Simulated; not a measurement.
# Antimonene bilayer (AB) in a perpendicular field, part 2 of 4

What dipole does a perpendicular field induce in the antimonene bilayer (AB), and does the gap follow? A positive field points along +c.

Plane-wave DFT, PBE-D3(BJ), built-in PAW (set soft_1); PAW set soft_1 (the session's first sound run).

So far. Step 2 (Relaxing the slab): The lattice constant a goes from 4.120 to 4.193 Å.

### Step 3. Single point, field 0

A sawtooth potential applies the field, turning back in the middle of the vacuum. With the dipole correction the typed value is the field outside the slab. The induced dipole is small, so the SCF threshold is tight.

The cell differs from the one that the last finished run ended in (c 43.600 → 23.487 Å).

The input, input.yaml:

```yaml
crystal:
  lattice:
    - [4.1927259852, 0.0, 0.0]
    - [-2.0963629926, 3.6310072143, 0.0]
    - [0.0, 0.0, 23.4867171531]
  atoms:
    - { symbol: Sb, position: [0.6666666667, 0.3333333333, 0.3831953159] }
    - { symbol: Sb, position: [0.3333333333, 0.6666666667, 0.4506377966] }
    - { symbol: Sb, position: [0.0, 0.0, 0.5493622034] }
    - { symbol: Sb, position: [0.6666666667, 0.3333333333, 0.6168046841] }
kpoints:
  mp_grid: { grid: [12, 12, 1] }
  band_path:
    path: [[0, 0, 0], [0.5, 0, 0], [0.33333333, 0.33333333, 0], [0, 0, 0]]
    npoints: 16
hamiltonian:
  xc: pbe
  dispersion: d3bj
  pseudopotentials: { kind: paw, paw: { folder: soft_1 } }
scf:
  occupations: { method: fermi_dirac, width: 0.02585 }
  convergence: { dr2_threshold: 1.0e-10 }
efield:
  axis: 3
  dipole_correction: true
  ramp_position: 0.97
  ramp_width: 0.06
  amplitude: 0
output:
  dos: { projected: true, e_range: [-6, 5] }
  bader: true
  write_potential: true
  write_density: true
  volumetric_format: npy
  elf: true
```

Run with:

```console
> dft run input.yaml --threads 4 --pin off --max-ram 6144MiB --backend cpu --events-out ev --progress --plain --runs-dir out
```

Numbers of over 12 decimals in the logs are rounded to 6 here.

What it wrote:

```text
[...]
Crystal: 4 atoms, lattice volume = 357.558 Å³
Basis set: ecut = 420 eV, 6901 PW (Γ)
Bands: 36, of which v1, the nominal top of the filled ones, is band 30 counted from 1 (29 counted from 0)
Symmetry: 6 space group operations
k-points: 19 of 144 (time reversal used)
[...]
SCF iter   1: F=—  HF=-25939.407028 eV  |F-HF|=—  |Δ(HF+E_count)|=         —  Δρ=1.03e-2  dr2=3.86e-1  ethr=6.33e-4  p=-0.000 e·Å  D=-1.51e-14 V/Å  ΔV_dip=0.00 eV  dr2_dipole=2.02e-11  V_vac-E_F(+/−)=4.49/4.49 eV  ⟨swp⟩=1.2  Hψ=4221  notcnv=0
efield: sawtooth ramp at fractional position 0.9700 (set: `efield.ramp_position`, or a place that a band, a saddle search or an elastic batch's reference lends), width 0.0600; the density the first Hamiltonian is built on has a dipole p = -0.000 e·Å; the dipole correction subtracts the counter field D = -1.51e-14 V/Å, which shifts the + side's vacuum level by +0.00 eV against the − side's; the planar-averaged density in the ramp window peaks in size at 3.3e-7 e/Å³
[...]
SCF iter   2: F=—  HF=-25939.418828 eV  |F-HF|=—  |Δ(HF+E_count)|=   1.18e-2  Δρ=2.90e-3  dr2=2.67e-1  ethr=6.33e-4  p=0.000 e·Å  D=5.80e-8 V/Å  ΔV_dip=-0.00 eV  dr2_dipole=9.24e-10  V_vac-E_F(+/−)=3.65/3.65 eV  ⟨swp⟩=4.9  Hψ=1516  notcnv=0
[...]
SCF iter  11: F=-25939.383902 eV  HF=-25939.383902 eV  |F-HF|=1.46e-11  |Δ(HF+E_count)|=  5.82e-11  Δρ=6.54e-8  dr2=1.16e-11  ethr=1.00e-12  p=-0.000 e·Å  D=-5.48e-8 V/Å  ΔV_dip=0.00 eV  dr2_dipole=9.08e-13  V_vac-E_F(+/−)=3.90/3.90 eV  ⟨swp⟩=10.1  Hψ=1909  notcnv=0
SCF 1 converged in 11 iterations: F = -25939.383902 eV  dr2 = 1.16e-11
[...]
NSCF: frozen V_eff on 49 k-points
efield: sawtooth ramp at fractional position 0.9700 (kept from the solve that this one continues, or follows in the run), width 0.0600; the density the first Hamiltonian is built on has a dipole p = -0.000 e·Å; the dipole correction subtracts the counter field D = -5.48e-8 V/Å, which shifts the + side's vacuum level by +0.00 eV against the − side's; the planar-averaged density in the ramp window peaks in size at 2.5e-7 e/Å³
WARN: The output density's exchange-correlation potential varies sharply where the density is thin. Do not read a vacuum level from v_tot or v_xc, or from such a field of the output density. On a cell that repeats whose density bears no net charge and no dipole along the vacuum's axis use v_es (v_loc + v_h of the components); under efield.dipole_correction with no amplitude use v_es + v_field, which holds any externa [...]
SCF converged after 11 iterations
Free energy (F): -25939.383902 eV
[...]
Internal energy: -25939.383302 eV  (E = F + TS)
E sigma→0 (E₀):  -25939.383602 eV
Entropy (-TS):   -0.000600 eV (-0.150 meV/atom)
Fermi energy:    0.970522 eV
Dipole field:    D = 0.000001 V/Å  (p = 0.000002 e·Å, saw-weighted, corrected)
Work function:   Φ+ = 3.9022 eV   Φ− = 3.9022 eV
Levels:          The Fermi level and band energies are counted from a zero that moves with the ramp; work functions are not
[...]
--- Band table (eV; the first three rows and the last of 19) ---
  k-point 0: bands = [... 26 lower, -0.5108, -0.2063, -0.2063, 0.5625, 1.1162, 1.9651, 1.9651, 2.8515, ... 2 higher]
  k-point 1: bands = [... 26 lower, -0.7480, -0.6827, -0.2713, 0.8790, 1.4167, 2.0113, 2.1128, 2.8256, ... 2 higher]
  k-point 2: bands = [... 26 lower, -1.1858, -0.7625, -0.5265, 0.2520, 1.6809, 2.3800, 2.3907, 3.0753, ... 2 higher]
  k-point 18: bands = [... 26 lower, -2.5543, -1.7794, -1.7794, -1.2020, 1.9549, 1.9549, 2.6474, 4.4247, ... 2 higher]
--- Bader charges: 4 sites ---
  site symbol  charge [e]  shift [e]
     0     Sb     -0.0209     0.0000
     1     Sb      0.0209     0.0000
     2     Sb      0.0209     0.0000
     3     Sb     -0.0209     0.0000
  estimated error of the sums over rays = 1.8e-4 e
```

The job ended after 22 s (4 threads of Arm Neoverse V1, shared host; peak memory 0.79 GiB).

This step gave:

| Quantity | Value |
| --- | --- |
| energy at zero smearing | -25939.3836 eV |
| dipole along the normal | 1.79e-6 e·Å |
| gap along the path | 0.1654 eV |
| smallest direct gap along the path | 0.5536 eV |
| ionisation energy, upper face | 3.996 eV |
| electron affinity, upper face | 3.831 eV |
| gap, the smaller of path and mesh | 0.1654 eV |

Running mean over a fixed 2.8 Å (it still follows the layers) of the planar mean; the ramp of the sawtooth is left out. Electron's electrostatic potential energy less the Fermi level against z:

```
z (Å)  electron's electrostatic potential energy less the Fermi level (eV)
  3.0                                                                 3.90
  3.5                                                                 3.90
  4.0                                                                 3.90
  4.5                                                                 3.90
  5.0                                                                 3.90
  5.5                                                                 3.88
  6.0                                                                 3.81
  6.5                                                                 3.58
  7.0                                                                 2.73
  7.5                                                                0.985
  8.0                                                                -1.05
  8.5                                                                -2.91
  9.0                                                                -4.76
  9.5                                                                -6.37
 10.0                                                                -6.59
 10.5                                                                -5.41
 11.0                                                                -4.56
 11.5                                                                -4.58
 12.0                                                                -4.57
 12.5                                                                -4.57
 13.0                                                                -5.45
 13.5                                                                -6.62
 14.0                                                                -6.33
 14.5                                                                -4.71
 15.0                                                                -2.86
 15.5                                                               -0.998
 16.0                                                                 1.04
 16.5                                                                 2.76
 17.0                                                                 3.59
 17.5                                                                 3.82
 18.0                                                                 3.88
 18.5                                                                 3.90
 19.0                                                                 3.90
 19.5                                                                 3.90
 20.0                                                                 3.90
 20.5                                                                 3.90
```

The density of states has structure finer than the step of the table below, so its rows give means over 0.2 eV, whole bins alone (the curve runs from -6 to 1.8 eV). Peaks (eV: height): -4.90: 13.6, -3.63: 8.45, -2.80: 5.28, -2.36: 9.59, 0.59: 5.33, 1.11: 8.79, 1.50: 10.4.

Table of density of states by energy, zero at the Fermi level of the run, which the smearing sets inside the gap; means over each step:

| energy (eV) | density of states (states/eV a cell) |
| --- | --- |
| -5.2 | 0 |
| -5.0 | 1.97 |
| -4.8 | 3.49 |
| -4.6 | 1.99 |
| -4.4 | 1.29 |
| -4.2 | 1.13 |
| -4.0 | 1.24 |
| -3.8 | 1.75 |
| -3.6 | 4.03 |
| -3.4 | 2.49 |
| -3.2 | 4.18 |
| -3.0 | 4.40 |
| -2.8 | 4.43 |
| -2.6 | 2.51 |
| -2.4 | 5.59 |
| -2.2 | 3.28 |
| -2.0 | 2.75 |
| -1.8 | 2.87 |
| -1.6 | 3.39 |
| -1.4 | 2.78 |
| -1.2 | 2.10 |
| -1.0 | 0.855 |
| -0.8 | 0.731 |
| -0.6 | 0.432 |
| -0.4 | 0.367 |
| -0.2 | 0.548 |
| 0.0 | 0.0748 |
| 0.2 | 0.900 |
| 0.4 | 1.72 |
| 0.6 | 4.46 |
| 0.8 | 3.63 |
| 1.0 | 3.22 |
| 1.2 | 4.98 |
| 1.4 | 4.92 |
| 1.6 | 5.46 |

Projected DOS per atom over height of the atomic layer and energy from the Fermi level. Layers: Sb Sb Sb Sb from below.

Ten even steps from '_' (0.00 states/eV) to '@' (1.36 states/eV), each cell a mean:
```
@@++++@@
@@****@@
**====**
##++++##
........
________
________
........
==::::==
##====##
++====++
@@****@@
++++++++
%%####%%
++****++
==++++==
..::::..
..----..
==%%%%==
________
________
________
```
Columns: height of the atomic layer (Å) from 9 to 14.5 (not evenly spaced); rows upwards: energy from the Fermi level (eV) from -5.96 to 1.78.

Electronic bands along the path, in eV, zero at the Fermi level of the run, which the smearing sets inside the gap:

```
  point  band 27  band 28  band 29  band 30  band 31  band 32  band 33  band 34
      Γ    -1.48    -1.18    -1.18    -0.41     0.15     0.99     0.99     1.88
halfway    -2.58    -1.98    -1.82    -1.23     0.42     1.53     1.58     2.18
      M    -3.20    -2.86    -2.35    -1.61     0.26     0.79     1.52     1.73
halfway    -3.59    -3.30    -2.31    -1.65     0.48     1.35     1.51     2.61
      K    -3.52    -2.75    -2.75    -2.17     0.98     0.98     1.68     3.45
halfway    -2.88    -2.86    -1.74    -0.91     0.53     1.50     1.81     2.23
      Γ    -1.48    -1.18    -1.18    -0.41     0.15     0.99     0.99     1.88
```

ELF in the ca plane at fractional y = 0.333, with atoms of Sb within 0.2 Å of it. It is the smooth field of the valence electrons, not physical close to the nuclei.

Ten even steps from '0' (0.00) to '9' (0.84), each cell a mean:
```
00000000135787655665431123466555688742100000
00000001358997533455310012455433579975210000
00000002479985201244310001343201369986310000
00000002479985100234210001343100268997410000
00000002479986211344310001344211369986310000
00000001257997543455321012455434579874200000
00000000124677655665432123566655677642000000
00000000001234445555543345555554443210000000
00000000000000123455554345555421100000000000
00000000000001123455554345555432110000000000
00000000001244555665543234556555543210000000
```
Columns run along c (16.0 Å, from fractional 0.15 to 0.83 of the cell), rows up along a (4.2 Å). Atoms in or near the plane, at fractional coordinates: Sb at (0.38, 0.67), Sb at (0.62, 0.67).

Electrostatic potential energy in the ca plane at fractional y = 0.333, with atoms of Sb within 0.2 Å of it. With pseudopotentials it is smooth inside the atoms' cores, unlike the true potential.

Ten even steps from '0' (-39 eV) to '9' (5 eV), each cell a mean:
```
99999999999998766889999999998766799999999999
99999999999986311478999999986311379999999999
99999999999983000158999999984000058999999999
99999999999972000048999999983000048999999999
99999999999984000168999999984000158999999999
99999999999997422579999999987422479999999999
99999999999998877889999999988877899999999999
99999999999999999988889998888999999999999999
99999999999999999988889988788999999999999999
99999999999999999988889988888999999999999999
99999999999999999988889998888999999999999999
```
Columns run along c (16.0 Å, from fractional 0.15 to 0.83 of the cell; values clipped at the 3rd and 97th percentile), rows up along a (4.2 Å). Atoms in or near the plane, at fractional coordinates: Sb at (0.38, 0.67), Sb at (0.62, 0.67).

Valence density in the ca plane at fractional y = 0.333, with atoms of Sb within 0.2 Å of it. It is the smooth field of the valence electrons, not physical close to the nuclei.

Ten steps, logarithmic in the rise over the least value, from '0' (0 e/Å³) to '9' (13 e/Å³), each cell a mean:
```
00000000000011222221110011112222210000000000
00000000000013465321100000122455421000000000
00000000000124798631100000123798632100000000
00000000000125899731100000124899742100000000
00000000000124788531100000123688632000000000
00000000000012455321100000122455321000000000
00000000000001222221111011112222210000000000
00000000000000111112111111221111100000000000
00000000000000001112221112221110000000000000
00000000000000001112221112221110000000000000
00000000000000111112111111121111100000000000
```
Columns run along c (16.0 Å, from fractional 0.15 to 0.83 of the cell), rows up along a (4.2 Å). Atoms in or near the plane, at fractional coordinates: Sb at (0.38, 0.67), Sb at (0.62, 0.67).

The gap is 0.17 eV, with the valence edge 4.00 eV and the conduction edge 3.83 eV under the upper vacuum level. Spin-orbit coupling, left out in this run, matters for the bands of elements this heavy.

### Step 4. Single point, field 0.03 V/Å

input.yaml: that of step 3 with these lines changed.

```diff
@@ -27,6 +27,4 @@
   ramp_width: 0.06
-  amplitude: 0
+  amplitude: 0.03
 output:
-  dos: { projected: true, e_range: [-6, 5] }
-  bader: true
   write_potential: true
@@ -34,2 +32 @@
   volumetric_format: npy
-  elf: true
```

What it wrote:

```text
[...]
Crystal: 4 atoms, lattice volume = 357.558 Å³
Basis set: ecut = 420 eV, 6901 PW (Γ)
Bands: 36, of which v1, the nominal top of the filled ones, is band 30 counted from 1 (29 counted from 0)
Symmetry: 6 space group operations
k-points: 19 of 144 (time reversal used)
[...]
k-point 0: bands = [... 26 lower, -0.5108, -0.2064, -0.2064, 0.5624, 1.1161, 1.9650, 1.9650, 2.8514, ... 2 higher]
  k-point 1: bands = [... 26 lower, -0.7481, -0.6827, -0.2714, 0.8789, 1.4166, 2.0112, 2.1127, 2.8255, ... 2 higher]
  k-point 2: bands = [... 26 lower, -1.1859, -0.7625, -0.5265, 0.2519, 1.6808, 2.3799, 2.3906, 3.0752, ... 2 higher]
  k-point 18: bands = [... 26 lower, -2.5544, -1.7800, -1.7789, -1.2021, 1.9541, 1.9556, 2.6473, 4.4233, ... 2 higher]
[key lines of the parts left out:]
SCF converged after 11 iterations
Free energy (F): -25939.384216 eV
Fermi energy:    0.970441 eV
Dipole field:    D = 0.010581 V/Å  (p = 0.020908 e·Å, saw-weighted, corrected)
```

It took 15 s on 4 threads; peak memory 0.71 GiB; 57 s of CPU time.

The dipole is 0.0209 e·Å, and the gap 0.165 eV.

### Step 5. Atoms held, field -0.03 V/Å

input.yaml: that of step 4 with these lines changed.

```diff
@@ -27,3 +27,3 @@
   ramp_width: 0.06
-  amplitude: 0.03
+  amplitude: -0.03
 output:
```

What it wrote:

```text
[...]
Crystal: 4 atoms, lattice volume = 357.558 Å³
Basis set: ecut = 420 eV, 6901 PW (Γ)
Bands: 36, of which v1, the nominal top of the filled ones, is band 30 counted from 1 (29 counted from 0)
Symmetry: 6 space group operations
k-points: 19 of 144 (time reversal used)
[...]
k-point 0: bands = [... 26 lower, -0.5108, -0.2064, -0.2064, 0.5624, 1.1161, 1.9650, 1.9650, 2.8514, ... 2 higher]
  k-point 1: bands = [... 26 lower, -0.7481, -0.6827, -0.2714, 0.8789, 1.4166, 2.0112, 2.1127, 2.8255, ... 2 higher]
  k-point 2: bands = [... 26 lower, -1.1859, -0.7625, -0.5265, 0.2519, 1.6808, 2.3799, 2.3906, 3.0752, ... 2 higher]
  k-point 18: bands = [... 26 lower, -2.5544, -1.7800, -1.7789, -1.2021, 1.9541, 1.9556, 2.6473, 4.4233, ... 2 higher]
[key lines of the parts left out:]
SCF converged after 11 iterations
Free energy (F): -25939.384216 eV
Fermi energy:    0.970441 eV
Dipole field:    D = -0.010581 V/Å  (p = -0.020908 e·Å, saw-weighted, corrected)
```

It took 15 s on 4 threads; peak memory 0.71 GiB; 56 s of CPU time.

The dipole is -0.0209 e·Å, and the gap 0.165 eV.

### Step 6. Single point, field 0.15 V/Å

input.yaml: that of step 5 with these lines changed.

```diff
@@ -25,5 +25,5 @@
   dipole_correction: true
-  ramp_position: 0.97
-  ramp_width: 0.06
-  amplitude: -0.03
+  ramp_position: 0.9613
+  ramp_width: 0.0775
+  amplitude: 0.15
 output:
```

What it wrote:

```text
[...]
Crystal: 4 atoms, lattice volume = 357.558 Å³
Basis set: ecut = 420 eV, 6901 PW (Γ)
Bands: 36, of which v1, the nominal top of the filled ones, is band 30 counted from 1 (29 counted from 0)
Symmetry: 6 space group operations
k-points: 19 of 144 (time reversal used)
[...]
k-point 0: bands = [... 26 lower, -0.5128, -0.2081, -0.2081, 0.5598, 1.1147, 1.9631, 1.9631, 2.8496, ... 2 higher]
  k-point 1: bands = [... 26 lower, -0.7500, -0.6843, -0.2732, 0.8767, 1.4145, 2.0092, 2.1108, 2.8234, ... 2 higher]
  k-point 2: bands = [... 26 lower, -1.1878, -0.7644, -0.5283, 0.2501, 1.6785, 2.3772, 2.3887, 3.0729, ... 2 higher]
  k-point 18: bands = [... 26 lower, -2.5563, -1.7841, -1.7784, -1.2037, 1.9490, 1.9568, 2.6452, 4.4157, ... 2 higher]
[key lines of the parts left out:]
SCF converged after 11 iterations
Free energy (F): -25939.391744 eV
Fermi energy:    0.968394 eV
Dipole field:    D = 0.052920 V/Å  (p = 0.104569 e·Å, saw-weighted, corrected)
```

The job ended after 14 s (4 threads; peak memory 0.71 GiB; 56 s of CPU time).

The dipole is 0.105 e·Å, and the gap 0.165 eV.

### Step 7. Single point, field 0.25 V/Å

input.yaml: that of step 6 with these lines changed.

```diff
@@ -27,3 +27,3 @@
   ramp_width: 0.0775
-  amplitude: 0.15
+  amplitude: 0.25
 output:
```

What it wrote:

```text
[...]
Crystal: 4 atoms, lattice volume = 357.558 Å³
Basis set: ecut = 420 eV, 6901 PW (Γ)
Bands: 36, of which v1, the nominal top of the filled ones, is band 30 counted from 1 (29 counted from 0)
Symmetry: 6 space group operations
k-points: 19 of 144 (time reversal used)
[...]
k-point 0: bands = [... 26 lower, -0.5163, -0.2112, -0.2112, 0.5549, 1.1122, 1.9598, 1.9598, 2.8463, ... 2 higher]
  k-point 1: bands = [... 26 lower, -0.7534, -0.6871, -0.2763, 0.8728, 1.4106, 2.0057, 2.1075, 2.8196, ... 2 higher]
  k-point 2: bands = [... 26 lower, -1.1912, -0.7676, -0.5315, 0.2467, 1.6742, 2.3721, 2.3854, 3.0684, ... 2 higher]
  k-point 18: bands = [... 26 lower, -2.5598, -1.7892, -1.7798, -1.2067, 1.9428, 1.9559, 2.6415, 4.4071, ... 2 higher]
[key lines of the parts left out:]
SCF converged after 11 iterations
Free energy (F): -25939.405689 eV
Fermi energy:    0.964699 eV
Dipole field:    D = 0.088240 V/Å  (p = 0.174361 e·Å, saw-weighted, corrected)
```

Elapsed: 15 s, on 4 threads; peak memory 0.71 GiB; 57 s of CPU time.

The dipole is 0.174 e·Å, and the gap 0.166 eV.

### Step 8. Single point, field -0.25 V/Å

input.yaml: that of step 7 with these lines changed.

```diff
@@ -27,4 +27,6 @@
   ramp_width: 0.0775
-  amplitude: 0.25
+  amplitude: -0.25
 output:
+  dos: { projected: true, e_range: [-6, 5] }
+  bader: true
   write_potential: true
@@ -32 +34,2 @@
   volumetric_format: npy
+  elf: true
```

What it wrote:

```text
[...]
Crystal: 4 atoms, lattice volume = 357.558 Å³
Basis set: ecut = 420 eV, 6901 PW (Γ)
Bands: 36, of which v1, the nominal top of the filled ones, is band 30 counted from 1 (29 counted from 0)
Symmetry: 6 space group operations
k-points: 19 of 144 (time reversal used)
[...]
k-point 2: bands = [... 26 lower, -1.1909, -0.7672, -0.5311, 0.2471, 1.6746, 2.3725, 2.3857, 3.0688, ... 2 higher]
  k-point 18: bands = [... 26 lower, -2.5595, -1.7888, -1.7794, -1.2063, 1.9432, 1.9563, 2.6419, 4.4074, ... 2 higher]
--- Bader charges: 4 sites ---
  site symbol  charge [e]  shift [e]
     0     Sb      0.0052     0.0000
     1     Sb      0.0112     0.0000
     2     Sb      0.0304     0.0000
     3     Sb     -0.0469     0.0000
  estimated error of the sums over rays = 1.7e-4 e
[key lines of the parts left out:]
SCF converged after 11 iterations
Free energy (F): -25939.405689 eV
Fermi energy:    0.965079 eV
Dipole field:    D = -0.088240 V/Å  (p = -0.174361 e·Å, saw-weighted, corrected)
```

Wall time 21 s (4 threads); peak memory 0.76 GiB.

The dipole is -0.174 e·Å, and the gap 0.166 eV.

(Part 2 of 4 ends here.)

[Logs are printed without paths, hosts, clocks, repeated set-up lines and the standing remarks that a program may print on its own settings, such as how far it seeks lower states.]

[Hosts, paths, dates, database ids (printed as entryN), source tags and the programs' standing remarks are cut or masked in the printed files.]

[Maps of the electrostatic potential energy from the program leave out the sawtooth potential of an applied field or a dipole correction, so their vacuum need not be flat; planar profiles and work functions include it.]

[The density of states shown here was stored with 400 of the rows of the run's finer table, so its peaks can read low, often by over a quarter, or be missed, and its means over a window can be off by a tenth or more.]
